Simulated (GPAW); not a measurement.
Records of electronic-structure calculations.

LiCl (honeycomb monolayer): one start, several treatments of the self-energy. The cell holds 2 atoms: 1 Li and 1 Cl. Cell: a = 3.889 Å, b = 3.889 Å, c = 11.400 Å, α = 90.0°, β = 90.0°, γ = 120.0°. Vacuum lies along c. The calculation used DFT, LDA, plane waves, PAW (and 3 further levels or steps) in GPAW 26.7.0, with cutoff 600 eV, GPAW PAW setups 1.2.1 data release, 9×9×1 k-mesh, nbands 252 in one of its runs. The one-shot HSE06 is 7.378 eV and the G0W0, extrapolated in the cutoff is 10.212 eV. The one-shot PBE0 is 8.125 eV and the known limits are not at the basis limit. It took 4 runs, 11 min in all on 4 MPI ranks of Arm Neoverse V1, shared host (the runs of this entry). G0W0, extrapolated in the cutoff: +2.834 eV against one-shot HSE06, at other bands or cutoff, so not like for like. One-shot PBE0: +0.747 eV against one-shot HSE06. The structure was relaxed with LDA. Bands and cutoff are finite, so the gap is not at the basis limit. The miss can reach some tenths of an eV and take either sign; the mesh is an error of its own.

[Runs of the session that timed out or met a known fault of the program may be left out.]

[Hosts, paths, dates, database ids (printed as entryN), source tags and the programs' standing remarks are cut or masked in the printed files.]
